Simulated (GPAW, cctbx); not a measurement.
# How far are the atoms of SrAl4Si2Rh from free atoms?

Question: by how much does bonding change the X-ray structure factors of SrAl4Si2Rh, how firmly does DFT give the change, and what does a routine refinement make of it?

The start was made by putting kin elements into a known structure type; the compound need not exist, or be stable, in this form. All numbers below are calculated.

### 1. Relax the structure

The density hangs on the geometry, so cell and atoms are relaxed first, with the symmetry held. The cutoff is set higher than for the density because stress converges slowly with plane waves.

Settings: GPAW 26.7.0, PBE, 570 eV, 5×5×2 k-points (along the axes of the calculation cell), Fermi–Dirac width 0.1 eV, BFGS to 0.03 eV/Å.

```text
cell
1.0
     4.242000000    0.000000000    0.000000000
     0.000000000    4.242000000    0.000000000
     0.000000000    0.000000000    8.589000000
Rh Sr Si Al
1 1 2 4
Direct
0.000000000 0.000000000 0.000000000
0.000000000 0.000000000 0.500000000
0.500000000 0.500000000 0.643300000
0.500000000 0.500000000 0.356700000
0.500000000 0.000000000 0.830900000
0.000000000 0.500000000 0.830900000
0.500000000 0.000000000 0.169100000
0.000000000 0.500000000 0.169100000
```

```console
$ OMP_NUM_THREADS=1 mpirun -n 4 gpaw python run.py > gpaw.log
```

```text
BFGS:    0      -38.808162        0.529446
BFGS:    1      -38.818682        0.503517
BFGS:    2      -38.870348        0.190625
BFGS:    3      -38.873106        0.215498
...
BFGS:   13      -38.891400        0.078697
BFGS:   14      -38.892594        0.047506
BFGS:   15      -38.893254        0.017156
cell  4.2422 4.2422 8.3290  90.00 90.00 90.00
volume 149.891 A^3, largest force 0.018 eV/A, largest stress 0.13 GPa
```

After 15 steps the volume has changed by -3.0 % and the energy by -0.085 eV; the largest stress left is 0.13 GPa. It took 1.9 min on 4 cores of Intel(R) Xeon(R) Platinum 8375C CPU @ 2.90GHz (Ice Lake) (shared host), peak memory 1.3 GiB.

Relaxed structure: P4/mmm (no. 123), a = 4.2422 Å, b = 4.2422 Å, c = 8.3290 Å, α = 90.00°, β = 90.00°, γ = 90.00°.

| atom | mult. | x | y | z |
| --- | --- | --- | --- | --- |
| Rh1 | 1 | 0 | 0 | 0 |
| Sr1 | 1 | 0 | 0 | 1/2 |
| Si1 | 2 | 1/2 | 1/2 | 0.6457 |
| Al1 | 4 | 1/2 | 0 | 0.8336 |

### 2. The all-electron density

X-rays see the whole electron density, so the PAW density is rebuilt with its core regions. Subtracting spherical free atoms from the same code cancels the cores and leaves the deformation density Δρ, the part due to bonding.

Settings: PBE, 450 eV, 6×6×3 k-points (along the axes of the calculation cell), Fermi–Dirac width 0.1 eV; primitive cell of 8 atoms.

```console
$ OMP_NUM_THREADS=1 mpirun -n 4 gpaw python run.py > gpaw.log
```

```text
|iter:   1|       0s |  -39.491195 | +0.23 |       |
|iter:   2|       1s |  -39.394983 | -1.77 | -1.02 |
|iter:   3|       1s |  -38.952616 | -1.98 | -1.06 |
...
|iter:   8|       5s |  -38.876416c| -5.23 | -3.35 |
|iter:   9|       5s |  -38.876412c| -7.13 | -3.88 |
|iter:  10|       6s |  -38.876410c| -7.65c| -4.43c|
```

```text
grid (42, 42, 84)  electrons 163.000  moved by bonding 1.708 e
deformation density beyond 0.5 A of the nuclei: max 0.100, min -0.227 e/A^3
atom        x       y       z   Voronoi charge  moment
Rh1    0.0000  0.0000  0.0000     -0.190       0.00
Sr2    0.0000  0.0000  0.5000      0.208       0.00
Si3    0.5000  0.5000  0.6457     -0.187       0.00
Si4    0.5000  0.5000  0.3543     -0.187       0.00
Al5    0.5000  0.0000  0.8336      0.089       0.00
Al6    0.0000  0.5000  0.8336      0.089       0.00
Al7    0.5000  0.0000  0.1664      0.089       0.00
Al8    0.0000  0.5000  0.1664      0.089       0.00
mean inner potential of superposed free atoms 18.002 V
total magnetic moment 0.000 muB
```

Deformation density in a plane through the shortest contact of the Si atom at the origin, in 0.01 e/Å³ (clipped at ±99); x from -1.6 to 4.0 Å, y from 2.4 down to -2.4 Å:

```text
  .   .  -5  -1   1   0  -1  -1  -1  -1   0   1  -1  -5   .   .
  .   .  -5  -2   0   0  -1  -2  -2  -1   0   0  -2  -5   .   .
 -5  -4  -2   2   2   1   0  -1  -1   0   1   2   2  -2  -4  -5
 -6  -1   4   6   4   1   0   0   0   0   1   4   6   4  -1  -6
 -2   1   5   5   1  -2   0   3   3   0  -2   1   5   5   1  -2
 -2   0  -1  -3   .  -5  -2   6   6  -2  -5   .  -3  -1   0  -2
 -2  -2  -5  -6   .   .  -1   8   8  -1   .   .  -6  -5  -2  -2
 -2   0  -1  -3   .  -5  -2   6   6  -2  -5   .  -3  -1   0  -2
 -2   1   5   5   1  -2   0   3   3   0  -2   1   5   5   1  -2
 -6  -1   4   6   4   1   0   0   0   0   1   4   6   4  -1  -6
 -5  -4  -2   2   2   1   0  -1  -1   0   1   2   2  -2  -4  -5
  .   .  -5  -2   0   0  -1  -2  -2  -1   0   0  -2  -5   .   .
  .   .  -5  -1   1   0  -1  -1  -1  -1   0   1  -1  -5   .   .
```

Atoms in or within 0.15 Å of the plane: Si (0.0, 0.0), Si (2.4, 0.0), Al (-1.6, 2.1), Al (-1.6, -2.1), Al (4.0, 2.1), Al (4.0, -2.1) Å. Dots mark points within about 0.45 Å of a nucleus; large values next to them are atomic features.

Rh gains most (-0.19 e) and Sr loses most (+0.21 e), as electronegativity suggests. Such charges fall far short of formal ones, since overlapping free atoms already put density on their neighbours. Along the shortest contact from the Si atom at the map's origin, Si–Si at 2.43 Å, Δρ is +0.10 e/Å³ at the midpoint: a bond charge, the mark of covalency. At the midpoints of other shortest contacts it is +0.07 (Rh–Al, 2.53 Å), +0.06 (Si–Al, 2.64 Å), +0.03 (Al–Al, 2.77 Å) and 0.00 (Sr–Si, 3.24 Å) e/Å³. Point values carry grid noise of about 0.01 e/Å³. The run needed 10 iterations, 13 s.

### 3. From the density to structure factors

The Fourier components of Δρ, added to those of the free atoms, give the static X-ray structure factors; the Mott–Bethe relation turns them into the Fourier components V of the potential that fast electrons feel.

```text
static structure factors of the conventional cell: F in electrons, V (Mott-Bethe) in volts
   h  k  l      d  |F| table  |F| free   |F| DFT   change   |V| free  |V| DFT  change %
   0  0  1  8.3290    15.751    15.712    15.745    0.033     0.627    0.556    -11.3
   1  0  0  4.2422    51.214    51.203    51.246    0.043     2.089    2.066     -1.1
   0  0  2  4.1645    46.934    46.905    46.958    0.053     1.600    1.572     -1.8
   1  0  1  3.7801    20.780    20.736    21.074    0.338     1.452    1.305    -10.2
   1  1  0  2.9997    51.293    51.220    51.331    0.111     2.141    2.110     -1.4
   1  0  2  2.9718    74.637    74.600    74.708    0.108     4.216    4.187     -0.7
   1  1  1  2.8222    25.040    25.156    25.283    0.127     2.672    2.641     -1.2
   0  0  3  2.7763    12.960    13.026    12.774   -0.252     1.444    1.503      4.1
   1  1  2  2.4340    78.665    78.594    78.244   -0.350     4.178    4.241      1.5
   1  0  3  2.3231    11.497    11.558    11.880    0.322     1.203    1.150     -4.4
   2  0  0  2.1211   115.253   115.191   114.473   -0.718     6.577    6.676      1.5
   0  0  4  2.0823    29.121    29.067    29.203    0.137     0.448    0.430     -4.0
   2  0  1  2.0555    11.705    11.658    11.375   -0.283     0.562    0.599      6.5
   1  1  3  2.0376    56.015    55.968    55.342   -0.627     3.666    3.746      2.2
```

The largest X-ray change is -0.72 e on 200, 0.6 % of |F|. For electrons V goes as (Z − F)/g², so a change of F counts against Z − F, which is small at low angle and wherever the atoms' terms cancel: |V| of 001 moves by -11.3 % (0.63 to 0.56 V) against +0.2 % in |F|. The last three rows still change by up to 0.63 e; the table stops while the angles are still low. The tabulated Hartree–Fock atoms differ from the free DFT atoms by up to 0.12 e, so the choice of reference atom matters too.

### 4. Which functional?

The same geometry is run with other functionals, to see whether the bonding signal is larger than the spread between approximations. Free atoms are LDA for LDA and PBE otherwise; meta-GGAs and hybrids keep PBE cores. Any other changed setting is in the row's label.

```csv
run,ΔF 200 (e),ΔF 112 (e),ΔF 101 (e),q(Rh) (e),moved (e),time
PBE,-0.718,-0.350,+0.338,-0.190,1.708,13 s
LDA,-0.699,-0.338,+0.351,-0.203,1.692,12 s
r2SCAN,-0.811,-0.366,+0.396,-0.232,1.888,27 s
```

At the base's settings ΔF(200) spans -0.811 to -0.699 e, a spread of 16 % of the PBE value; over the three listed reflections the spread is at most 17 %, so sign and size hold across the functionals. Times are from shared hosts.

### 5. What a spherical-atom refinement makes of it

Routine crystallography fits spherical atoms. To see the bias, intensities are simulated from tabulated atoms plus the DFT change ΔF, so that bonding alone can misfit (6864 reflections of the full sphere, merged to the counts below, to 0.45 Å, 1 % proportional noise plus counting noise, assumed isotropic U as listed, Δρ smeared by the mean U) and refined with cctbx over different ranges.

```csv
range,data,R1,GooF,U Rh1 (true 0.0044),U Sr1 (true 0.0047),U Si1 (true 0.0065),U Al1 (true 0.0067),largest shift (Å),"Δρ max, min (e/Å³)"
all data,574,0.0041,1.07,0.0044,0.0047,0.0065,0.0067,0.0001,"0.37, -0.21"
"low resolution, d > 0.84",108,0.0035,1.32,0.0042,0.0046,0.0063,0.0065,0.0005,"0.11, -0.07"
"high order, d < 0.75",428,0.0046,0.98,0.0044,0.0047,0.0065,0.0067,0.0002,"0.29, -0.19"
"occupancies free, d > 0.7",176,0.0035,1.25,0.0043,0.0047,0.0064,0.0066,0.0002,"0.14, -0.12"
```

With all data GooF is 1.07, diluted by the many high-angle data; the misfit shows at low resolution; the top residual peak lies 2.53 Å from Al and 2.53 Å from Al. No U is off by more than 3 s.u. at low resolution. With Rh1 held at 1 and the scale free, the other occupancies refine to Sr1 1.001(0.001), Si1 1.000(0.002) and Al1 1.000(0.002), within three s.u. of full.

### 6. Answer

Bonding moves 1.71 e in the primitive cell of SrAl4Si2Rh and changes the structure factors of the conventional cell in the table above by at most 0.72 e (200, 0.6 %), and among reflections above 2 % of the strongest by up to 2.8 % (103). The shortest bond, Si–Si, has Δρ = +0.10 e/Å³ at its midpoint, a covalent bond charge. At the base's settings ΔF(200) spans -0.811 to -0.699 e, a spread of 16 % of the PBE value; over the three listed reflections the spread is at most 17 %, so sign and size hold across the functionals. With all data GooF is 1.07, diluted by the many high-angle data. Limits: static density, frozen cores, no spin–orbit coupling.

[Outputs are excerpts: Python notices, other lines and further rows are left out; steps that failed or that the build refused (PBEsol, TPSS) are not shown.]

[Logs are printed without paths, hosts, clocks, repeated set-up lines and the standing remarks that a program may print on its own settings, such as how far it seeks lower states.]
